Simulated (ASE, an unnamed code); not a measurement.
# Li-Al alloy (310) slab with Au (62 atoms): cost and accuracy of settings

One fixed geometry of Li-Al alloy (310) slab with Au (62 atoms) is solved on a ladder of settings. A setting counts as converged where the r.m.s. difference of forces stays under 1 % of the r.m.s. force.

Main program and level: unnamed code; Kohn-Sham DFT, PBE+D3(BJ), PAW (set soft_2, large core), plane waves.

Most raw output is cut from this account.

## (1) The starting structure

The cell holds 62 atoms: 45 Li, 9 Al and 8 Au. Its edges and angles: a = 10.530 Å, b = 11.641 Å, c = 23.217 Å, α = 90.0°, β = 90.0°, γ = 107.5°. It derives from Li (bcc) and Al. Bcc Li (a = 3.51 Å), (310) slab of 9 repeat layers, 3 x 2 surface cells, 12 Å of vacuum; 9 atoms Al at random; 8 Au on hollow sites; displaced by a Gaussian of 0.03 Å. Regions: slab, 54 atoms (45 Li and 9 Al); Au adsorbates, 8 atoms (8 Au). Vacuum lies along c.

What the set-up can't give: The host structure and its lattice constant were typed by rule, without a check against the phase diagram. Beside vacuum, support functions can miss their usual error bounds without a warning. The levels lack spin–orbit coupling, which is large for the heavy elements here.

## (2) Plane-wave single point

This run is the reference for what follows, at a cutoff of 420 eV.

Input file input.yaml:

```yaml
crystal:
  lattice:
    - [10.53, 0.0, 0.0]
    - [-3.51, 11.09959, 0.0]
    - [0.0, 0.0, 23.217]
  atoms:
    - { symbol: Li, position: [0.99811, 0.49639, 0.25653] }
    - { symbol: Li, position: [0.42743, 0.79885, 0.30496] }
    - { symbol: Li, position: [0.19697, 0.59823, 0.35403] }
    - { symbol: Al, position: [0.63295, 0.90385, 0.40047] }
    - { symbol: Li, position: [0.40266, 0.70435, 0.44818] }
    - { symbol: Li, position: [0.16812, 0.50088, 0.49822] }
    - { symbol: Li, position: [0.60012, 0.80132, 0.54351] }
    - { symbol: Li, position: [0.36161, 0.6015, 0.59464] }
[... 50 atom lines left out ...]
    - { symbol: Au, position: [0.22628, 0.16638, 0.66688] }
    - { symbol: Au, position: [0.88683, 0.17175, 0.67264] }
    - { symbol: Au, position: [0.55473, 0.16712, 0.67293] }
    - { symbol: Au, position: [0.03063, 0.76189, 0.7328] }
kpoints:
  mp_grid: { grid: [2, 2, 1] }
hamiltonian:
  xc: pbe
  dispersion: d3bj
  pseudopotentials: { kind: paw, core: large }
scf:
  occupations: { method: cold, width: 0.15 }
output:
  forces: true
  populations: intrinsic
  dos:
    method: { smearing: { sigma: 0.1 } }
    de: 0.1
    projected:
      site_lists:
        Al: [Al]
        Au: [Au]
        Li: [Li]
        slab: [0, 1, 2, 3, 4, 5, 6, 7, 8, 9, 10, 11, 12, 13, 14, 15, 16, 17, 18, 19, 20, 21, 22, 23, 24, 25, 26, 27, 28, 29, 30, 31, 32, 33, 34, 35, 36, 37, 38, 39, 40, 41, 42, 43, 44, 45, 46, 47, 48, 49, 50, 51, 52, 53]
        Au_adsorbates: [54, 55, 56, 57, 58, 59, 60, 61]
  eigenvalues: true
  write_density: true
  write_potential: true
  volumetric_format: npy
  elf: true
```

The run is started by

```
> dft run input.yaml --threads 4 --pin off --max-ram 8192MiB --backend cpu --events-out ev --progress --plain --runs-dir out
```

Run time: 94 s. Hardware: 4 threads of Arm Neoverse V2, shared host; peak memory 6.1 GiB; 6.1 min of CPU time.

The program notes that potentials were chosen by core size, it cut back its work space to fit the memory limit and the exchange-correlation potential is rough where the density is thin.

The run gave:

```
free energy                             : -98851.4523 eV
free energy per atom                    : -1594.3783 eV/atom
SCF cycles                              : 13
r.m.s. force component                  : 0.2629 eV/Å
longest force                           : 1.115 eV/Å
Fermi energy                            : -0.6452 eV
levels partly filled by over 2 per cent : 15
```

The r.m.s. force component of 0.26 eV/Å sets the scale for the differences below.

## (3) Functional RPBE+D3(BJ)

This functional strengthens the gradient correction of exchange, which tends to weaken binding against PBE. Besides, the parameters of the dispersion term change with the functional.

This step: Kohn-Sham DFT, RPBE+D3(BJ), PAW (set soft_2, large core), plane waves (unnamed code).

Changes to input.yaml since step 2:

```diff
@@ -10,3 +10,3 @@
 hamiltonian:
-  xc: pbe
+  xc: rpbe
   dispersion: d3bj
@@ -17,3 +17,3 @@
   forces: true
-  populations: intrinsic
+  populations: true
   dos:
@@ -29,5 +29 @@
   eigenvalues: true
-  write_density: true
-  write_potential: true
-  volumetric_format: npy
-  elf: true
```

The job ended after 95 s (4 threads; peak memory 6.1 GiB).

Forces differ from the reference by 145 meV/Å r.m.s., 55 % of their size.

## (4) Functional r2SCAN+D3(BJ) (small core, 500 eV)

The meta-GGA r2SCAN uses the kinetic energy density as well as the density and its gradient. Besides, the parameters of the dispersion term change with the functional, the potentials change from large to small cores and the cutoff goes from 420 to 500 eV.

This step: Kohn-Sham DFT, r2SCAN+D3(BJ), PAW (set soft_2), plane waves (unnamed code).

Changes to input.yaml since step 3:

```diff
@@ -10,5 +10,4 @@
 hamiltonian:
-  xc: rpbe
+  xc: r2scan
   dispersion: d3bj
-  pseudopotentials: { kind: paw, core: large }
 scf:
@@ -19,3 +18,3 @@
   dos:
-    method: { smearing: { sigma: 0.1 } }
+    method: { smearing: { sigma: 0.08 } }
     de: 0.1
```

Elapsed: 3.8 min, on 4 threads; peak memory 7.2 GiB.

Notices of the run: dispersion damping borrowed.

Keys that differ from the reference: hamiltonian.pseudopotentials.core removed, hamiltonian.pseudopotentials.kind removed and hamiltonian.xc = "r2scan".

Forces differ from the reference by 39 meV/Å r.m.s., 15 % of their size. It took 3.8 min and 12 cycles; the reference's time can't be set against it, since the two runs asked for unlike analyses.

## (5) Cutoff 500 eV

The basis is enlarged, to see how much basis error the reference still holds. It goes from 420 to 500 eV.

This step: Kohn-Sham DFT, PBE+D3(BJ), PAW (set soft_2, large core), plane waves (unnamed code).

Changes to input.yaml since step 4:

```diff
@@ -10,4 +10,5 @@
 hamiltonian:
-  xc: r2scan
+  xc: pbe
   dispersion: d3bj
+  pseudopotentials: { kind: paw, core: large }
 scf:
@@ -18,3 +19,3 @@
   dos:
-    method: { smearing: { sigma: 0.08 } }
+    method: { smearing: { sigma: 0.1 } }
     de: 0.1
@@ -28 +29,3 @@
   eigenvalues: true
+basis:
+  ecutwfc: "500 eV"
```

Run time: 2 min. Hardware: 4 threads; peak memory 5.3 GiB; 7.6 min of CPU time.

Forces differ from the reference by 0.057 meV/Å r.m.s., 0.022 % of their size, well within a tolerance of 1 %; the energy by -0.28 meV/atom.

## (6) Small-core PAW

Another set of potentials is tried, to see how much of the result hangs on them. The valence count goes from 250 to 314 electrons, so the frozen core changes too.

This step: Kohn-Sham DFT, PBE+D3(BJ), PAW (set soft_2), plane waves (unnamed code).

Changes to input.yaml since step 5:

```diff
@@ -12,3 +12,3 @@
   dispersion: d3bj
-  pseudopotentials: { kind: paw, core: large }
+  pseudopotentials: { kind: paw }
 scf:
@@ -19,3 +19,3 @@
   dos:
-    method: { smearing: { sigma: 0.1 } }
+    method: { smearing: { sigma: 0.08 } }
     de: 0.1
@@ -29,3 +29 @@
   eigenvalues: true
-basis:
-  ecutwfc: "500 eV"
```

The job ended after 96 s (4 threads; peak memory 6.5 GiB; 6.3 min of CPU time).

Forces differ from the reference by 0.47 meV/Å r.m.s., 0.18 % of their size.

## (7) Support functions low

With localised support functions most steps grow linearly with size, though the diagonalisation grows faster unless the density matrix is cut; this run measures error and cost at this size.

This step: Kohn-Sham DFT, PBE+D3(BJ), PAW (set soft_2, large core), localised support functions (low) (unnamed code).

input.yaml, the sections that differ from step 6:

```yaml
hamiltonian:
  xc: pbe
  dispersion: d3bj
  pseudopotentials: { kind: paw, core: large }
scf:
  occupations: { method: cold, width: 0.15 }
  eigensolver: { kind: { support_functions: { accuracy: low } } }
  mixing: { beta: 0.2 }
  max_iter: 150
output:
  forces: true
# crystal, kpoints: as in step 6
```

Run time: 2.6 min. Hardware: 4 threads; peak memory 4.1 GiB; 9.7 min of CPU time.

The program notes that the band table was not solved further than the SCF left it and it switched symmetry off.

Keys that differ from the reference: support_functions.accuracy = "low", scf.max_iter = 150 and scf.mixing.beta = 0.2.

Forces differ from the reference by 0.21 meV/Å r.m.s., 0.078 % of their size, well within a tolerance of 1 %; the energy by -0.54 meV/atom. It took 2.6 min and 15 cycles; the reference's time can't be set against it, since the two runs asked for unlike analyses.

## (8) Accuracy high

The program's preset is set to high. The cutoff stays at 420 eV, so this doesn't test the plane-wave basis.

This step: Kohn-Sham DFT, PBE+D3(BJ), PAW (set soft_2, large core), plane waves (unnamed code).

input.yaml, the sections that differ from step 7:

```yaml
scf:
  occupations: { method: cold, width: 0.15 }
output:
  forces: true
  populations: true
  dos:
    method: { smearing: { sigma: 0.08 } }
    de: 0.1
    projected:
      site_lists:
        Al: [Al]
        Au: [Au]
        Li: [Li]
        slab: [0, 1, 2, 3, 4, 5, 6, 7, 8, 9, 10, 11, 12, 13, 14, 15, 16, 17, 18, 19, 20, 21, 22, 23, 24, 25, 26, 27, 28, 29, 30, 31, 32, 33, 34, 35, 36, 37, 38, 39, 40, 41, 42, 43, 44, 45, 46, 47, 48, 49, 50, 51, 52, 53]
        Au_adsorbates: [54, 55, 56, 57, 58, 59, 60, 61]
  eigenvalues: true
accuracy: high
# crystal, kpoints, hamiltonian: as in step 7
```

The job ended after 92 s (4 threads; peak memory 6.4 GiB; 6 min of CPU time).

Forces differ from the reference by 0.002 meV/Å r.m.s., 7.0e-4 % of their size.

## (9) Dispersion D4

One dispersion term is swapped for another; the reference holds D3(BJ). Such a term doesn't depend on the density, so the levels stay.

This step: Kohn-Sham DFT, PBE+D4, PAW (set soft_2, large core), plane waves (unnamed code).

Changes to input.yaml since step 8:

```diff
@@ -11,4 +11,4 @@
   xc: pbe
-  dispersion: d3bj
   pseudopotentials: { kind: paw, core: large }
+  dispersion: d4
 scf:
@@ -17,5 +17,5 @@
   forces: true
-  populations: true
+  populations: intrinsic
   dos:
-    method: { smearing: { sigma: 0.08 } }
+    method: { smearing: { sigma: 0.1 } }
     de: 0.1
@@ -29,2 +29 @@
   eigenvalues: true
-accuracy: high
```

It took 92 s on 4 threads; peak memory 6.1 GiB; 6 min of CPU time.

The program notes that the dispersion model switches parameters near this geometry.

Forces differ from the reference by 14 meV/Å r.m.s., 5.4 % of their size. The program warns that the dispersion model switches parameters near this geometry, so part of the change in forces and pressure may be an artefact.

## (10) Isolated slab (cell lengthened by the program)

Periodic images along the normal couple through the vacuum; this run cuts them off.

This step: Kohn-Sham DFT, PBE+D3(BJ), PAW (set soft_2, large core), plane waves (unnamed code).

Changes to input.yaml since step 9:

```diff
@@ -7,2 +7,3 @@
     [... the 62 atom lines of step 2 ...]
+  periodic: [true, true, false]
 kpoints:
@@ -11,4 +12,4 @@
   xc: pbe
+  dispersion: d3bj
   pseudopotentials: { kind: paw, core: large }
-  dispersion: d4
 scf:
@@ -17,5 +18,5 @@
   forces: true
-  populations: intrinsic
+  populations: true
   dos:
-    method: { smearing: { sigma: 0.1 } }
+    method: { smearing: { sigma: 0.15 } }
     de: 0.1
@@ -29 +30,4 @@
   eigenvalues: true
+  write_density: true
+  write_potential: true
+  volumetric_format: npy
```

Wall time 4.3 min (4 threads); peak memory 7.3 GiB; 16 min of CPU time.

The program notes that it set the height of the cell itself.

Forces differ from the reference by 6.3 meV/Å r.m.s., 2.4 % of their size; the energy by +3.0 meV/atom. It took 4.3 min and 14 cycles; the reference's time can't be set against it, since the two runs asked for unlike analyses.

Read from the output:

```yaml
free_energy: -98851.2638 eV
free_energy_per_atom: -1594.3752 eV/atom
scf_cycles: 14
r_m_s_force_component: 0.2656 eV/Å
longest_force: 1.117 eV/Å
fermi_energy: -4.038 eV
levels_partly_filled_by_over_2_per_cent: 15
potential_4p5_a_over_the_upper_face: 5.147 eV
potential_4p5_a_under_the_lower_face: 2.928 eV
spilling_of_the_projection: 0.01755
```

Length of the force by element and coordination:

```csv
element,coordination,atoms,mean length of the force (eV/Å),spread,least,most
Al,all,9,0.298,0.102,0.154,0.479
Al,11,1,0.474,0,0.474,0.474
Al,13,6,0.299,0.0827,0.231,0.479
Al,14,2,0.206,0.0517,0.154,0.258
Au,all,8,0.890,0.168,0.618,1.12
Au,5,2,1.07,6.0e-4,1.07,1.07
Au,6,3,0.828,0.0407,0.784,0.882
Au,8,2,0.867,0.249,0.618,1.12
Au,9,1,0.758,0,0.758,0.758
Li,all,45,0.322,0.148,0.0681,0.757
Li,8,6,0.421,0.0408,0.374,0.484
Li,11,11,0.473,0.169,0.198,0.757
Li,13,9,0.293,0.0822,0.156,0.417
Li,14,19,0.216,0.0642,0.0681,0.313
```

By region:

```csv
region,atoms,mean length of the force (eV/Å)
slab,54,0.318
Au adsorbates,8,0.89
```

Density of states as counts of states in windows of 1 eV (from the Fermi level), total and the larger projections:

```csv
from (eV),to (eV),total,slab,Au adsorbates,Au d,Li s,Al p,Al s
-14,-7,0.0,0.0,0.0,0.0,0.0,0.0,0.0
-7,-6,0.9,0.6,0.3,0.2,0.2,0.0,0.4
-6,-5,7.2,6.7,0.4,0.2,2.2,0.4,4.1
-5,-4,6.8,4.6,2.2,1.9,1.2,0.8,2.6
-4,-3,32.7,7.5,25.0,23.0,2.7,1.5,3.3
-3,-2,44.0,8.6,35.1,32.6,5.3,2.7,0.6
-2,-1,41.6,18.2,22.5,20.2,8.9,8.2,1.0
-1,0,26.7,20.0,3.9,0.9,9.4,9.5,1.1
0,1,26.9,17.6,2.5,0.4,9.0,7.6,1.1
1,2,25.3,13.8,1.3,0.2,7.8,4.8,1.2
2,3,31.2,13.9,0.9,0.1,8.8,4.2,0.9
```

The stored curve holds about 160 of the 250 electrons; the rest, give or take the few that broadening carries across the Fermi level, lie in deeper levels below its range.

The levels nearest the highest filled one (over half full), pooled over k-points and spins:

```csv
level less the highest filled one (eV),occupation
-0.0637,1.79
-0.0552,1.72
-0.0401,1.59
-0.0027,1.23
-0.0021,1.22
0,1.20
0.0284,0.921
0.0403,0.81
0.0623,0.619
0.0942,0.393
0.107,0.319
0.120,0.257
```

Planar average of the electrostatic potential energy along the normal, with the Fermi level as zero, after a running mean with a triangular window 4 Å wide at its base:

```csv
height (Å),potential energy (eV)
0.0,2.93
1.3,2.93
2.6,2.89
3.9,2.54
5.2,1.19
6.6,-0.60
7.9,-1.17
9.2,-0.98
10.5,-0.71
11.8,-0.70
13.1,-0.90
14.4,-1.33
15.7,-1.38
17.0,-0.04
18.5,3.42
19.8,5.04
21.1,5.14
22.4,5.15
23.7,5.15
25.0,5.15
26.3,5.15
27.6,5.15
29.0,5.15
30.3,5.15
31.6,5.15
32.9,5.08
34.2,4.42
35.5,3.36
36.8,2.94
38.1,2.93
39.4,2.93
40.9,2.93
42.2,2.93
43.5,2.93
44.8,2.93
46.1,2.93
```

## (11) Cost against change

Each row is set against the plane-wave reference (Kohn-Sham DFT, PBE+D3(BJ), PAW (set soft_2, large core), plane waves; r.m.s. force component 0.263 eV/Å). Energies are set beside the reference only for runs with its functional, potentials and electron count. Times are for 4 threads of Arm Neoverse V2, shared host. The reference's time includes the DOS, ELF and grids, which some other runs skip.

```csv
run,"Δ force, r.m.s. (meV/Å)",share of r.m.s. force (%),Δ energy (meV/atom),cycles,time,host memory (GiB)
reference,-,-,-,13,94 s,6.1
functional RPBE+D3(BJ),145,55.3,-,14,95 s,6.1
"functional r2SCAN+D3(BJ) (small core, 500 eV)",39.0,14.8,-,12,3.8 min,7.2
cutoff 500 eV,0.057,0.0217,-0.278,13,2 min,5.3
small-core PAW,0.467,0.178,-,11,96 s,6.5
support functions low,0.206,0.0783,-0.544,15,2.6 min,4.1
accuracy high,0.002,7.0e-4,0,13,92 s,6.4
dispersion D4 ‡,14.1,5.38,-,13,92 s,6.1
isolated slab (cell lengthened by the program),6.29,2.39,3.04,14,4.3 min,7.3
```

‡ The program warns that the dispersion model switches parameters near this geometry, so part of these differences may be an artefact.

(Continued in part 2 of 2.)

[Logs are printed without paths, hosts, clocks, repeated set-up lines and the standing remarks that a program may print on its own settings, such as how far it seeks lower states.]

[Hosts, paths, dates, database ids (printed as entryN), source tags and the programs' standing remarks are cut or masked in the printed files.]
